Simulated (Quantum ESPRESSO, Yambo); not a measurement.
# Quasiparticle gap of WS2 (2H monolayer) in Yambo, part 2 of 3

How does a plane-wave GW calculation on WS2 (2H monolayer) run from the first input to the gap?

Quantum ESPRESSO 7.5 and Yambo 5.3.0; PBE and many-body steps on it, plane waves. Known limits of the many-body steps: not at the basis limit; no spin-orbit coupling.

So far. Step 2 (Ground state): The gap is direct, at (0.333, 0.333, 0.000). Step 3 (Bands along the symmetry lines): The gap is 1.811 eV, as in the run before at this level.

## Step 4: Empty states on the mesh, 6×6×1 mesh, 79 bands

Level of this step: DFT, PBE, plane waves, norm-conserving pseudopotentials (Quantum ESPRESSO).

The sums over transitions need many empty states on a uniform mesh; this step solves for them.

pw.in

```
&control
  calculation = 'nscf'
  prefix = 'x'
  outdir = 'o'
  pseudo_dir = 'pseudo'
/
&system
  ibrav = 0
  nat = 3
  ntyp = 2
  ecutwfc = 62.0
  nbnd = 79
  force_symmorphic = .true.
/
&electrons
  conv_thr = 1e-9
  electron_maxstep = 80
  diago_full_acc = .true.
  diago_thr_init = 5e-6
/
ATOMIC_SPECIES
  W 183.84 W.upf
  S 32.06 S.upf
CELL_PARAMETERS angstrom
  3.1869316859 0.0000000000 0.0000000000
  -1.5934658430 2.7599638001 0.0000000000
  0.0000000000 0.0000000000 16.0000000000
ATOMIC_POSITIONS crystal
  W 0.3333333333 0.6666666667 0.5000000000
  S 0.6666666667 0.3333333333 0.5982131477
  S 0.6666666667 0.3333333333 0.4017868523
K_POINTS automatic
  6 6 1 0 0 0
```

On the command line:

```
OMP_NUM_THREADS=1 mpirun -n 8 pw.x -nk 4 -in pw.in > pw.out
```

Log:

```text
[banner, memory and clock lines left out]
Program PWSCF v.7.5 starts

     Atomic positions and unit cell read from directory:
     o/x.save/

     Message from routine setup:
     using ibrav=0 with symmetry is DISCOURAGED, use correct ibrav instead

     bravais-lattice index     =            0
     lattice parameter (alat)  =       6.0224  a.u.
     unit-cell volume          =     949.7137 (a.u.)^3
     number of atoms/cell      =            3
     number of atomic types    =            2
     number of electrons       =        26.00
     number of Kohn-Sham states=           79
     kinetic-energy cutoff     =      62.0000  Ry
     charge density cutoff     =     248.0000  Ry
     Exchange-correlation= PBE
                           (   1   4   3   4   0   0   0)

     celldm(1)=   6.022428  celldm(2)=   0.000000  celldm(3)=   0.000000
     celldm(4)=   0.000000  celldm(5)=   0.000000  celldm(6)=   0.000000

     crystal axes: (cart. coord. in units of alat)
               a(1) = (   1.000000   0.000000   0.000000 )
               a(2) = (  -0.500000   0.866025   0.000000 )
               a(3) = (   0.000000   0.000000   5.020503 )

     reciprocal axes: (cart. coord. in units 2 pi/alat)
               b(1) = (  1.000000  0.577350 -0.000000 )
               b(2) = (  0.000000  1.154701  0.000000 )
               b(3) = (  0.000000 -0.000000  0.199183 )
     Pseudo is Norm-conserving + core correction, Zval = 14.0
     Generated using ONCVPSP code by D. R. Hamann
     Using radial grid of 1396 points,  8 beta functions with:
     Pseudo is Norm-conserving + core correction, Zval =  6.0
     Generated using ONCVPSP code by D. R. Hamann
     Using radial grid of 1146 points,  6 beta functions with:
     W                14.00   183.84000     W ( 1.00)
     S                 6.00    32.06000     S ( 1.00)

     12 Sym. Ops. (no inversion) found

   Cartesian axes

     site n.     atom                  positions (alat units)
         1        W      tau(   1) = (  -0.0000000   0.5773503   2.5102515  )
         2        S      tau(   2) = (   0.5000000   0.2886751   3.0033309  )
         3        S      tau(   3) = (   0.5000000   0.2886751   2.0171721  )

     number of k points=     7
                       cart. coord. in units 2pi/alat
        k(    1) = (   0.0000000   0.0000000   0.0000000), wk =   0.0555556
        k(    2) = (   0.0000000   0.1924501   0.0000000), wk =   0.3333333
        k(    3) = (   0.0000000   0.3849002   0.0000000), wk =   0.3333333
        k(    4) = (   0.0000000  -0.5773503   0.0000000), wk =   0.1666667
        k(    5) = (   0.1666667   0.2886751   0.0000000), wk =   0.3333333
        k(    6) = (   0.1666667   0.4811252   0.0000000), wk =   0.6666667
        k(    7) = (   0.3333333   0.5773503   0.0000000), wk =   0.1111111

     Dense  grid:    62407 G-vectors     FFT dimensions: (  32,  32, 160)

     The potential is recalculated from file :
     o/x.save/charge-density

     Starting wfcs are   18 randomized atomic wfcs +   61 random wfcs

     Band Structure Calculation

     End of band structure calculation

          k = 0.0000 0.0000 0.0000 (  7833 PWs)   bands (ev):

   -73.4103 -37.6400 -37.4886 -37.4886 -14.0833 -12.4618  -5.6711  -2.1899
    -2.1899  -1.4559  -0.9676  -0.9676   0.6068   3.5180   3.5180   3.6644
     3.6644   5.5754   6.1880   6.2014   7.5642   9.2387   9.3798  10.9645
[...]
30.7891  30.7891  31.4966  31.4966  31.7811  32.3386  32.7466

          k = 0.0000 0.1925 0.0000 (  7875 PWs)   bands (ev):

[...]
31.8667  32.2454  32.4779  32.7637  32.9754  33.1333  33.1901

          k = 0.0000 0.3849 0.0000 (  7849 PWs)   bands (ev):

[...]
26.1369  26.8727  26.9562  27.3946  27.6444  28.2501  28.9000  29.1070
    29.1360  29.5863  30.2448  30.9120  31.0944  31.1392  32.2435  32.4466
    32.4602  33.7400  33.8348  34.3653  34.4178  34.4609  34.8929

          k = 0.0000-0.5774 0.0000 (  7782 PWs)   bands (ev):

     [... further k-points ...]

     highest occupied, lowest unoccupied level (ev):     0.6479    2.4592

     XML data file, pseudopotentials, collected wavefunctions
```

It took 6.2 s on 8 MPI ranks of Arm Neoverse V2, shared host; peak memory 0.62 GiB.

This step gave:

- gap: 1.811 eV
- k of the valence top: 0.3333, 0.3333, 0
- k of the conduction bottom: 0.3333, 0.3333, 0
- least direct gap: 1.811 eV
- k points computed: 7
- lowest point of the top converged band, above the valence top: 32.10 eV

On this mesh the gap is 1.811 eV.

## Step 5: Conversion and set-up

This step: Yambo 5.3.0; conversion and set-up on PBE, plane waves, norm-conserving pseudopotentials.

The states are converted to the many-body program's format and the q mesh is built.

On the command line:

```
(cd o/x.save; p2y > p2y.log; mv SAVE ../..); yambo > setup.log
```

Log:

```text
 Yambo, version 5.3.0

 [02] CORE Variables Setup
 =========================

  [02.01] Unit cells
  ==================

  Cell kind             :  HCP
  Atoms in the cell     :  W  S
  number of W  atoms    :  1
  number of S  atoms    :  2

  List of atomic masses
  Mass of W     :  183.8400
  Mass of S     :  32.06000

  List of atomic coordinates    : [cc]
  W1       : -0.36411E-09   3.4771       15.118      order 1
  S1       :   3.01121   1.73853  18.08734  order 2
  S2       :   3.01121   1.73853  12.14827  order 3

  Alat factors          :   6.02243   5.21558  30.23562 [a.u.]
  Direct lattice volume :  949.7137 [a.u.]
  Direct lattice vectors:  A[ 1 ]  A[ 2 ]  A[ 3 ]
   A[ 1 ]:  1.000000  0.000000  0.000000  [iru]
   6.022428  0.000000  0.000000  [cc]
   A[ 2 ]: -0.500000  1.000000  0.000000  [iru]
  -3.011214  5.215576  0.000000  [cc]
   A[ 3 ]:  0.000000  0.000000  1.000000  [iru]
    0.00000   0.00000  30.23562  [cc]

  Recip. lattice volume :  0.261184 [a.u.]
  Recip. lattice vectors:  B[ 1 ]  B[ 2 ]  B[ 3 ]
   B[ 1 ]:  1.000000  0.500000  0.000000  [iku]
   1.043298  0.602348 -0.000000  [cc]
   B[ 2 ]:  0.000000  1.000000  0.000000  [iku]
   0.000000  1.204696  0.000000  [cc]
   B[ 3 ]:  0.000000  0.000000  1.000000  [iku]
   0.000000 -0.000000  0.207807  [cc]

  [02.02] Symmetries
  ==================

  Inversion symmetry    : yes
  Spatial inversion     : no
  Inversion index       :  13
  K-space Time-reversal : yes
  Magnetic symmetries   : no
  Time-reversal derived K-space symmetries:  13  24
  Group table correct   : yes
  Symmetries units      :  [cc]

   [S  1]:   1.0000       0.0000       0.0000      0.34444E-16   1.0000       0.0000       0.0000       0.0000       1.0000
   [S  2]:  -1.0000       0.0000       0.0000     -0.36232E-10   1.0000       0.0000       0.0000       0.0000      -1.0000
   [S  3]: -0.500000  0.866025  0.000000 -0.866025 -0.500000  0.000000  0.000000  0.000000  1.000000
[...]
[S  9]: -0.500000 -0.866025  0.000000  0.866025 -0.500000  0.000000  0.000000  0.000000 -1.000000
   [S 10]: -0.500000  0.866025  0.000000 -0.866025 -0.500000  0.000000  0.000000  0.000000 -1.000000
     [... 12 further rows ...]
   [S*23]: -0.500000 -0.866025 -0.000000 -0.866025  0.500000 -0.000000 -0.000000 -0.000000 -1.000000
   [S*24]: -0.500000  0.866025 -0.000000  0.866025  0.500000 -0.000000 -0.000000 -0.000000 -1.000000

  [02.03] Reciprocal space
  ========================

  nG shells         :  3087
  nG charge         :   62407
  nG WFs            :   9967
  nC WFs            :   7875
  G-vecs. in first 80 shells:  [ Number ]
    1   3   5   7   9  11  17  29  31
    43   55   57   69   81   83   95   97  109
   121  123  129  141  153  165  177  189  191
[...]
767   779   791   803   815   839   851   863
  ...
  Shell energy in first 80 shells:  [ mHa ]
[...]
K/Q-points units:
  rlu = crystal or reduced units; cc = cartesian coordinates; iku = interal k-units

  K [1]          [rlu]:  0.000000  0.000000  0.000000
         WF components:   7833
  K [2]          [rlu]:  0.000000  0.166667  0.000000
         WF components:   7875
  K [3]          [rlu]:  0.000000  0.333333  0.000000
         WF components:   7849
  K [4]          [rlu]:  0.000000 -0.500000  0.000000
         WF components:   7782
  K [5]          [rlu]:  0.166667  0.166667  0.000000
         WF components:   7857
  K [6]          [rlu]:  0.166667  0.333333  0.000000
         WF components:   7798
  K [7]          [rlu]:  0.333333  0.333333  0.000000
         WF components:   7764

  [02.05] Energies & Occupations
  ==============================

  [X] === General ===
  [X] Electronic Temperature                        :  0.000000  0.000000 [eV K]
  [X] Bosonic    Temperature                        :  0.000000  0.000000 [eV K]
  [X] Finite Temperature mode                       : no
  [X] El. density                                   :  0.18475E+24 [cm-3]
  [X] Fermi Level                                   :  0.647894 [eV]

  [X] === Gaps and Widths ===
  [X] Conduction Band Min                           :  1.811259 [eV]
  [X] Valence Band Max                              :  0.000000 [eV]
  [X] Filled Bands                                  :  13
  [X] Empty Bands                                   :   14   79
  [X] Direct Gap                                    :  1.811259 [eV]
  [X] Direct Gap localized at k                     :   7
  [X] Indirect Gap                                  :  1.811259 [eV]
  [X] Indirect Gap between kpts                     :   7   7
  [X] Last valence band width                       :  1.187907 [eV]
  [X] 1st conduction band width                     :  1.058884 [eV]

  E @ K [1]:  [eV]
  -74.05814 -38.28787 -38.13647 -38.13647 -14.73115 -13.10969  -6.31897  -2.83783
[...]
occ @ K [1]
[...]
E @ K [2]:  [eV]
[...]
occ @ K [2]
[...]
E @ K [3]:  [eV]
[...]
occ @ K [3]
[...]
E @ K [4]:  [eV]
[...]
occ @ K [4]
[...]
E @ K [5]:  [eV]
[...]
occ @ K [5]
[...]
E @ K [6]:  [eV]
[...]
occ @ K [6]
[...]
E @ K [7]:  [eV]
[...]
occ @ K [7]
[...]
0.000000  0.000000  0.000000  0.000000  0.000000  0.000000  0.000000  0.000000
   0.000000  0.000000  0.000000  0.000000  0.000000  0.000000  0.000000  0.000000

 [03] Transferred momenta grid and indexing
 ==========================================

 IBZ Q-points                                      :   7
 BZ  Q-points                                      :   36

 K/Q-points units:
 rlu = crystal or reduced units; cc = cartesian coordinates; iku = interal k-units

 Q [1]          [rlu]:  0.000000  0.000000  0.000000
 Q [2]          [rlu]:  0.66288E-17  0.16667       0.0000
 Q [3]          [rlu]:  0.13258E-16  0.33333       0.0000
 Q [4]          [rlu]: -0.19887E-16 -0.50000       0.0000
 Q [5]          [rlu]:  0.166667  0.166667  0.000000
 Q [6]          [rlu]:  0.166667  0.333333  0.000000
 Q [7]          [rlu]:  0.333333  0.333333  0.000000

  [03.01] X indexes
  =================

   [03.01.01] Sigma indexes
   ========================

 [06] Game Over & Game summary
```

[end of part 2 of 3]

[Paths, hosts, dates, memory and timing lines, banners, echoed tables and standing remarks are left out of the program output.]

[Logs are printed without paths, hosts, clocks, repeated set-up lines and the standing remarks that a program may print on its own settings, such as how far it seeks lower states.]

[Runs of the session that timed out or met a known fault of the program may be left out.]

[Hosts, paths, dates, database ids (printed as entryN), source tags and the programs' standing remarks are cut or masked in the printed files.]
